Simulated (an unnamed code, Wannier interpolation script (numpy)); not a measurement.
# 1T VSe2 monolayer: anomalous Hall and Nernst conductivities from Wannier functions

Wanted: a Wannier model of 1T VSe2 monolayer with spin–orbit coupling, checked against the run, and its Hall response.

Program: the unnamed code. Level of theory: PBE with U = 3.2 eV on V, plane waves, spinors with spin–orbit coupling; Wannier interpolation. Results are calculated unless marked as measured.

## Step 1: The starting structure

The cell holds 3 atoms: 1 V and 2 Se. Cell: a = 3.746 Å, b = 3.746 Å, c = 16.150 Å, α = 90.0°, β = 90.0°, γ = 120.0°. own sheet built from covalent radii, 13 A of vacuum; start for a relaxation. Vacuum lies along c.

 

## Step 2: Coarse relaxation

The built sheet is only a guess, so atoms and in-plane cell are relaxed first, cheaply: no spin–orbit coupling and a coarse mesh. The height of the cell is held.

Input file input.yaml:

```yaml
crystal:
  lattice:
    - [3.74556, 0.0, 0.0]
    - [-1.87278, 3.24375, 0.0]
    - [0.0, 0.0, 16.15]
  atoms:
    - { symbol: V, position: [0.0, 0.0, 0.5], spin: 2.0 }
    - { symbol: Se, position: [0.33333333, 0.66666667, 0.59753764] }
    - { symbol: Se, position: [0.66666667, 0.33333333, 0.40246236] }
magnetization:
  spin_polarized: true
kpoints:
  mp_grid: { grid: [5, 5, 1] }
scf:
  occupations: { method: fermi_dirac, width: 0.05 }
  max_iter: 100
hamiltonian:
  xc: pbe
  hubbard: { sites: [{ species: V, l: d, u_eff: 3.2 }] }
relax:
  adjacent_minimum: "off"
  f_tol: 0.05
  max_steps: 40
  cell: { fix: [c, alpha, beta] }
```

The run is started by

```bash
dft run input.yaml --threads 4 --pin off --max-ram 10240MiB --backend cpu --events-out ev --progress --plain --runs-dir out
```

Numbers of over 12 decimals in the logs are rounded to 6 here.

Log:

```text
V: projections on atomic orbitals take those of the free atom [Ne] 3s2 3p6 3d3 4s2, of charge +0.00 (hamiltonian.pseudopotentials.projection_atoms); the dataset's partial waves leave at most 5.8e-7 of an orbital's norm unspanned inside its sphere
[...]
F+E_penalty+E_count = -13849.71107415 eV   max|allowed force component| = 4.527e-3 eV/Å   (the final SCF, on the basis selected at the relaxed cell)
  cell:  # Å, volume = 169.3693 Å³
    - [3.479892, 0.0, 0]
    - [-1.739946, 3.013675, 0]
    - [0, 0, 16.15]
  atoms:
    - { symbol: V, position: [0, 0, 0.5] }
    - { symbol: Se, position: [0.333333, 0.666667, 0.598856] }
    - { symbol: Se, position: [0.666667, 0.333333, 0.401144] }
[key lines of the parts left out:]
SCF converged after 7 iterations
Magnetization: 1.5876 μB (23.2938 up, 21.7062 down)
Free energy (F): -13849.711074 eV
Fermi energy:    -0.068145 eV
P = ⅓ Tr σ = -0.0079 GPa (-0.079 kbar)
```

The job ended after 9.3 s (4 threads of Arm Neoverse V2, shared host; peak memory 0.55 GiB).

The steps of the relaxation:

```csv
step,energy less that of the first step (eV),largest force component (eV/Å),pressure (GPa),volume (Å³)
1,0.0000,0.7109,-2.49,196.22
2,-0.1561,0.6957,1.05,179.18
3,-0.2575,0.0613,-0.43,176.21
4,-0.2359,0.4112,-0.24,162.67
5,-0.2760,0.0297,-0.10,169.86
6,-0.2762,0.0049,-0.01,169.37
7*,-0.2748,0.0045,-0.01,169.37
```

Relaxation steps marked * repeat the geometry before them on a plane-wave basis chosen anew for their cell, so energy and pressure can jump there. Relaxation step 4 was tried and not accepted.

The run keeps the 12 symmetry operations that it works with, so distortions that break them were not tested.

```csv
cell as run,before,after,change
a (Å),3.746,3.480,-7.1 %
b (Å),3.746,3.480,-7.1 %
```

The atoms that moved most (Å, along periodic axes as changes of fractional coordinates times the final cell, across vacuum about the mean position):

```csv
atom,dx,dy,dz,length
Se2,0.000,0.000,0.021,0.021
Se3,0.000,0.000,-0.021,0.021
```

The relaxed structure:

```xyz
3
Lattice="3.4799 0.0000 0.0000 -1.7399 3.0137 0.0000 0.0000 0.0000 16.1500" Properties=species:S:1:pos:R:3
V     0.0000    0.0000    8.0750
Se    0.0000    2.0091    9.6715
Se    1.7399    1.0046    6.4785
```

## Step 3: Relaxation

A finer mesh and a tighter force limit carry the relaxation on; a new start also renews the basis for the changed cell.

input.yaml, the sections that differ from step 2:

```yaml
crystal:
  lattice:
    - [3.4798924177, 0.0, 0.0]
    - [-1.7399462089, 3.0136752362, 0.0]
    - [0.0, 0.0, 16.15]
  atoms:
    - { symbol: V, position: [0.0, 0.0, 0.5], spin: 2.0 }
    - { symbol: Se, position: [0.3333333333, 0.6666666667, 0.5988561948] }
    - { symbol: Se, position: [0.6666666667, 0.3333333333, 0.4011438052] }
kpoints:
  mp_grid: { grid: [8, 8, 1] }
relax:
  adjacent_minimum: "off"
  f_tol: 0.01
  max_steps: 60
  cell: { fix: [c, alpha, beta] }
# magnetization, scf, hamiltonian: as in step 2
```

Log:

```text
[...]
Crystal: 3 atoms, lattice volume = 169.369 Å³
Basis set: ecut = 420 eV, 3287 PW (Γ), exchange–correlation on 48×48×216 points (8 copies of the dense FFT grid, shifted against one another)
Bands: 29, of which v1, the nominal top of the filled ones, is band 23 counted from 1 (22 counted from 0)
Symmetry: 12 space group operations
[...]
Occupation matrices written to <dir>
--- Relaxed structure (3 steps of the walk, 3 accepted, 1 SCFs on fresh bases) ---
[...]
cell:  # Å, volume = 170.8737 Å³
    - [3.495312, 2.899549992119827e-11, 0]
    - [-1.747656, 3.027029, 0]
    - [0, 0, 16.15]
  atoms:
    - { symbol: V, position: [0, 0, 0.500000] }
    - { symbol: Se, position: [0.333333, 0.666667, 0.597496] }
    - { symbol: Se, position: [0.666667, 0.333333, 0.402504] }
[key lines of the parts left out:]
SCF converged after 9 iterations
Magnetization: 1.2754 μB (23.1377 up, 21.8623 down)
Free energy (F): -13849.686007 eV
Fermi energy:    -0.256271 eV
P = ⅓ Tr σ = 0.0005 GPa (0.005 kbar)
```

Run time: 9.4 s. Hardware: 4 threads; peak memory 0.55 GiB.

Relaxation path:

```csv
step,energy less that of the first step (eV),largest force component (eV/Å),pressure (GPa),volume (Å³)
1,0.0000,0.1258,-0.11,169.37
2,-0.0020,0.0748,0.08,171.57
3,-0.0029,0.0013,0.00,170.87
4*,-0.0030,0.0014,0.00,170.87
```

Relaxation steps marked * repeat the geometry before them on a plane-wave basis chosen anew for their cell, so energy and pressure can jump there.

The run keeps the 12 symmetry operations that it works with, so distortions that break them were not tested.

```csv
cell as run,before,after,change
a (Å),3.480,3.495,+0.4 %
b (Å),3.480,3.495,+0.4 %
```

The atoms that moved most (Å, along periodic axes as changes of fractional coordinates times the final cell, across vacuum about the mean position):

```csv
atom,dx,dy,dz,length
Se2,0.000,0.000,-0.022,0.022
Se3,0.000,0.000,0.022,0.022
```

Final coordinates:

```cif
data_structure
_symmetry_space_group_name_H-M 'P 1'
_symmetry_Int_Tables_number 1
_cell_length_a 3.4953
_cell_length_b 3.4953
_cell_length_c 16.1500
_cell_angle_alpha 90.000
_cell_angle_beta 90.000
_cell_angle_gamma 120.000
_cell_volume 170.87
loop_
_atom_site_label
_atom_site_type_symbol
_atom_site_fract_x
_atom_site_fract_y
_atom_site_fract_z
_atom_site_occupancy
V1 V 0.00000 0.00000 0.50000 1
Se2 Se 0.33333 0.66667 0.59750 1
Se3 Se 0.66667 0.33333 0.40250 1
```

The net moment goes from 1.59 to 1.28 μB between the two meshes, so the state isn't converged in the mesh.

The relaxations use PAW potentials, the runs below norm-conserving ones.

## Step 4: Self-consistent run

Without spin–orbit coupling the anomalous Hall conductivity of a collinear magnet vanishes, so the run uses two-component states. It also sets the energy scale for the windows of the Wannier step. With the coupling on, the direction of the moments lowers the symmetry and decides which components may be finite. A path through the zone is solved too, as a test for the model.

Starting order: parallel moments, majority spin along (0.00, 0.00, 1.00).

Input file input.yaml:

```yaml
crystal:
  lattice:
    - [3.4953121742, 0.0, 0.0]
    - [-1.7476560871, 3.027029137, 0.0]
    - [0.0, 0.0, 16.15]
  atoms:
    - { symbol: V, position: [0.0, 0.0, 0.5], spin: 2.0, spin_axis: [0.0, 0.0, 1.0] }
    - { symbol: Se, position: [0.3333333333, 0.6666666667, 0.5974958086] }
    - { symbol: Se, position: [0.6666666667, 0.3333333333, 0.4025041914] }
kpoints:
  mp_grid: { grid: [7, 7, 1] }
  band_path:
    path:
      - [0.0, 0.0, 0.0]
      - [0.5, 0.0, 0.0]
      - [0.3333333333, 0.3333333333, 0.0]
      - [0.0, 0.0, 0.0]
    npoints: 15
scf:
  occupations: { method: fermi_dirac, width: 0.05 }
  n_extra_bands: 13
  max_iter: 120
hamiltonian:
  xc: pbe
  pseudopotentials: { kind: nc_fr }
  hubbard: { sites: [{ species: V, l: d, u_eff: 3.2 }] }
magnetization:
  noncollinear: true
  spin_orbit: true
basis:
  ecutwfc: 940.0
output:
  write_bands: true
  eigenvalues: true
checkpoint:
  write: ck
```

Log:

```text
Warning: basis.ecutwfc = 940 eV is below the records' recommended 1170.089609 eV, and the density's cutoff is lower with it unless basis.ecutrho_ratio is high enough to keep the records' density cutoff: compare with a run at a higher cutoff
[...]
Crystal: 3 atoms, lattice volume = 170.874 Å³
Basis set: ecut = 940 eV, 11223 PW (Γ)
Bands: 58, of which v1, the nominal top of the filled ones, is band 45 counted from 1 (44 counted from 0)
Symmetry: 6 space group operations + 6 with time reversal
[...]
k-points: 8 of 49 (time reversal used)
Projection manifold: j_resolved (fully-relativistic pseudo-atomic orbitals)
[...]
Starting moments: Σ|m| = 2 μB on 1 of 3 sites
[...]
SCF iter  28: F=-8603.961973 eV  HF=-8603.961973 eV  |F-HF|=2.98e-9  |Δ(HF+E_count)|=   2.68e-7  Δρ=2.56e-6  dr2=1.17e-8  dr2_m=5.85e-9  ethr=5.93e-11  |M|=1.34e0 ∫|m|=2.65e0 μB  |m|>n=6.8e-4 m-floor=6.8e-4 τ_xc=1.4e-2 mc-row=6.8e-4 uncertified=6  ⟨swp⟩=6.4  Hψ=1603  notcnv=0
at 3 of the mixer's solves, the last at iteration 12, it left a direction of its history that read negative out of its fit and stepped the other way along it
SCF 1 converged in 28 iterations: F = -8603.961973 eV  dr2 = 1.17e-8
NSCF: frozen V_eff on 46 k-points
SCF converged after 28 iterations
Magnetization: |M| = 1.3421 μB,  M = (-0.0000, -0.0000, +1.3421) μB
Absolute magnetization: 2.6527 μB (∫|m|)
  site 0: m = (-0.0000, -0.0000, +1.7627) μB, |m| = 1.7627 μB  (R = 1.06 Å)
  site 1: m = (+0.0000, +0.0000, -0.2306) μB, |m| = 0.2306 μB  (R = 1.06 Å)
  site 2: m = (+0.0000, +0.0000, -0.2306) μB, |m| = 0.2306 μB  (R = 1.06 Å)
Free energy (F): -8603.961973 eV
[...]
Internal energy: -8603.948345 eV  (E = F + TS)
E sigma→0 (E₀):  -8603.955159 eV
Entropy (-TS):   -0.013628 eV (-4.543 meV/atom)
Fermi energy:    -0.122206 eV
[...]
--- Hubbard shell moments (per corrected site; Tr N, ν in electrons; μ in μ_B) ---
  shell 0: Tr N=3.6544  μ_S=(-0.0000, -0.0000, +2.0686)  μ_L=(+0.0000, -0.0000, -0.0806)  μ=(+0.0000, -0.0000, +1.9880)  ν=0.0360 along (+0.000, -0.000, +1.000)
--- Band table (eV; the first three rows and the last of 8) ---
  k-point 0: bands = [... 41 lower, -0.9969, 0.6643, 0.9690, 0.9840, 1.0817, 1.2906, 2.2959, 3.0222, ... 9 higher]
  k-point 1: bands = [... 41 lower, -0.7056, -0.4986, -0.1046, 0.3757, 1.0301, 1.4260, 2.4004, 2.5049, ... 9 higher]
  k-point 2: bands = [... 41 lower, -1.1224, -0.9311, -0.8588, -0.3001, 0.5851, 1.5408, 2.2439, 2.3695, ... 9 higher]
  k-point 7: bands = [... 41 lower, -1.8115, -1.7391, -1.5299, -0.4735, -0.1919, 1.4763, 2.1650, 2.8090, ... 9 higher]
Occupation matrices written to <dir>
```

It took 92 s on 4 threads; peak memory 3.3 GiB.

Read from the output:

* Fermi energy: -0.1222 eV
* magnetization: 1.342 μB

Spin moment about the atom, smooth weight 0.5 Å wide by atom:

```csv
atom,x (μB),y (μB),z (μB),size
V1,0.00,0.00,1.65,1.65
Se2,0.00,0.00,-0.18,0.18
Se3,0.00,0.00,-0.18,0.18
```

The run ends ferromagnetic, in the typed pattern.

The cutoff lies under the one recommended for these potentials, to save time; total energies need not be converged at it.

## Step 5: Topological invariants

The run restarts from the converged density, follows the filled states over planes of the zone, and reads parities where the symmetry of the state allows it.

input.yaml, the sections that differ from step 4:

```yaml
kpoints:
  mp_grid: { grid: [7, 7, 1] }
checkpoint:
  read: ck
output:
  topological_invariants: true
# crystal, scf, hamiltonian, magnetization, basis: as in step 4
```

Log:

```text
[...]
Crystal: 3 atoms, lattice volume = 170.874 Å³
Basis set: ecut = 940 eV, 11223 PW (Γ)
Bands: 58, of which v1, the nominal top of the filled ones, is band 45 counted from 1 (44 counted from 0)
Symmetry: 6 space group operations + 6 with time reversal
[...]
k-points: 8 of 49 (time reversal used)
[...]
smallest direct gap kept (no minimum is searched for): 0.0977 eV, known to 3.6e-4 eV, at k = (0.0000, 0.0000, 0.0000) in reciprocal vectors
  plane       C
  k3 = 0      –   in a cell that reaches it, or an image of one, bands 45 and 46 are not found separated: smallest gap kept 0.1265 eV, known to 4.6e-3 eV, at k = (0.5000, 0.5000, 0.0000) in reciprocal vectors
[key lines of the parts left out:]
Converged-ψ floor refinement (derivative, response, wavefunction or occupation consumer): ⟨swp⟩=10.8  Hψ=2169  notcnv=0
SCF converged after 2 iterations
Magnetization: |M| = 1.3421 μB,  M = (+0.0000, -0.0000, +1.3421) μB
Free energy (F): -8603.961973 eV
Fermi energy:    -0.122151 eV
```

Wall time 71 s (4 threads); peak memory 3.3 GiB.

Planes of the zone:

```csv
normal,place,result
b3,centre,bands touch or are unresolved
```

The lowest 45 bands and the next ones touch, or come too close for this mesh to tell, so no index of the whole zone is read.

## Step 6: Overlaps and projections

The dense sums are done on a tight-binding model made from this coarse mesh. The frozen window covers the Fermi energy, where the model has to be best; the outer window reaches high to give the trial orbitals states to project on.

Trial orbitals: V 4s, V 3d, Se 4s and Se 4p (28 spinor functions). The windows are counted from the Fermi energy of the run before: outer to 12.3 eV above it, frozen to 3.0 eV.

Edit input.yaml of step 5 so:

```diff
@@ -26,3 +26,12 @@
   read: ck
+  post_process_only: true
 output:
-  topological_invariants: true
+  wannier:
+    kmesh: [5, 5, 1]
+    projections:
+      - { species: V, l: s, shell: 4 }
+      - { species: V, l: d, shell: 3 }
+      - { species: Se, l: s, shell: 4 }
+      - { species: Se, l: p, shell: 4 }
+    seedname: w
+    disentanglement: { window: [-13.57, 12.16], frozen_window: [-13.57, 2.88] }
```

Log:

```text
[...]
davidson cushion auto → off  (block headroom 13 ≥ Hubbard manifold empty extent 7; pin scf.eigensolver.cushion to override)
Crystal: 3 atoms, lattice volume = 170.874 Å³
Basis set: ecut = 940 eV, 11223 PW (Γ)
Bands: 58, of which v1, the nominal top of the filled ones, is band 45 counted from 1 (44 counted from 0)
Symmetry: 6 space group operations + 6 with time reversal
[...]
k-points: 8 of 49 (time reversal used)
Projection manifold: j_resolved (fully-relativistic pseudo-atomic orbitals)
[...]
SCF 1: post-processed at a frozen density
[...]
WARN: eigensolver did not converge (k=0): 2 band(s) unlocked after 20 sweeps at ethr=2.96e-12 eV (storage-precision floor; scheduled 1.00e-12 eV) (lowest unlocked band 56, counted from 0; max residual 3.00e-5 eV among the unlocked bands, 3.00e-5 eV over every band; other slots of this pass that fall short are told together in one closing line; warning suppressed until the next SCF loop or pass starts)
WARN: eigensolver did not converge in 6 slots of this pass, the one above among them; of largest residual over every band (k=4): 4 band(s) unlocked (lowest unlocked band 54, counted from 0; max residual 1.94e-4 eV among the unlocked bands, 1.94e-4 eV over every band); of lowest unlocked band (k=4): band 54
the Wannier pass solved 6 of the 25 points of its mesh, and has the states at the others by symmetry: states obtained by the crystal's operations at points that were solved too leave a residual of 3.81e-13 eV (read by the count's bands and the next), within 1.11e-5 eV
[...]
post-processed at a frozen density (a non-self-consistent diagonalisation pass)
Frozen density: held to its close (this run's Kohn–Sham map moves it by 1.002 times the closing residual that it is held to, a close tighter than 2.5e-8 e/Å³ being held as that figure; up to 4 times is held)
Magnetization: |M| = 1.3421 μB,  M = (-0.0000, -0.0000, +1.3421) μB
Absolute magnetization: 2.6527 μB (∫|m|)
  site 0: m = (+0.0000, -0.0000, +1.7627) μB, |m| = 1.7627 μB  (R = 1.06 Å)
  site 1: m = (-0.0000, +0.0000, -0.2306) μB, |m| = 0.2306 μB  (R = 1.06 Å)
  site 2: m = (-0.0000, -0.0000, -0.2306) μB, |m| = 0.2306 μB  (R = 1.06 Å)
Free energy (F): -8603.961973 eV
[...]
Internal energy: -8603.948345 eV  (E = F + TS)
E sigma→0 (E₀):  -8603.955159 eV
Entropy (-TS):   -0.013628 eV (-4.543 meV/atom)
Fermi energy:    -0.122206 eV
[...]
--- Hubbard shell moments (per corrected site; Tr N, ν in electrons; μ in μ_B) ---
[...]
--- Band table (eV; the first three rows and the last of 8) ---
  k-point 0: bands = [... 41 lower, -0.9969, 0.6643, 0.9690, 0.9840, 1.0817, 1.2906, 2.2959, 3.0222, ... 9 higher]
  k-point 1: bands = [... 41 lower, -0.7056, -0.4986, -0.1046, 0.3757, 1.0301, 1.4260, 2.4004, 2.5049, ... 9 higher]
  k-point 2: bands = [... 41 lower, -1.1224, -0.9311, -0.8588, -0.3001, 0.5851, 1.5408, 2.2439, 2.3695, ... 9 higher]
  k-point 7: bands = [... 41 lower, -1.8115, -1.7391, -1.5299, -0.4735, -0.1919, 1.4763, 2.1650, 2.8090, ... 9 higher]
```

Elapsed: 49 s, on 4 threads; peak memory 2 GiB.

The run warns that some states missed the solver's threshold; the test on the path below shows whether that reached the model.

The run wrote the overlaps, projections and energies for the next step.

[end of part 1 of 2]

[Logs and program files are shortened in this print: banners, set-up blocks, solver, clock and traceback lines can be left out without a mark of their own.]

[Logs are printed without paths, hosts, clocks, repeated set-up lines and the standing remarks that a program may print on its own settings, such as how far it seeks lower states.]

[Hosts, paths, dates, database ids (printed as entryN), source tags and the programs' standing remarks are cut or masked in the printed files.]

[Where a cell is said to come from a database of computed structures, the database is the Materials Project.]

[Lattice constants of own cells that a recipe calls measured were typed without a cited source.]
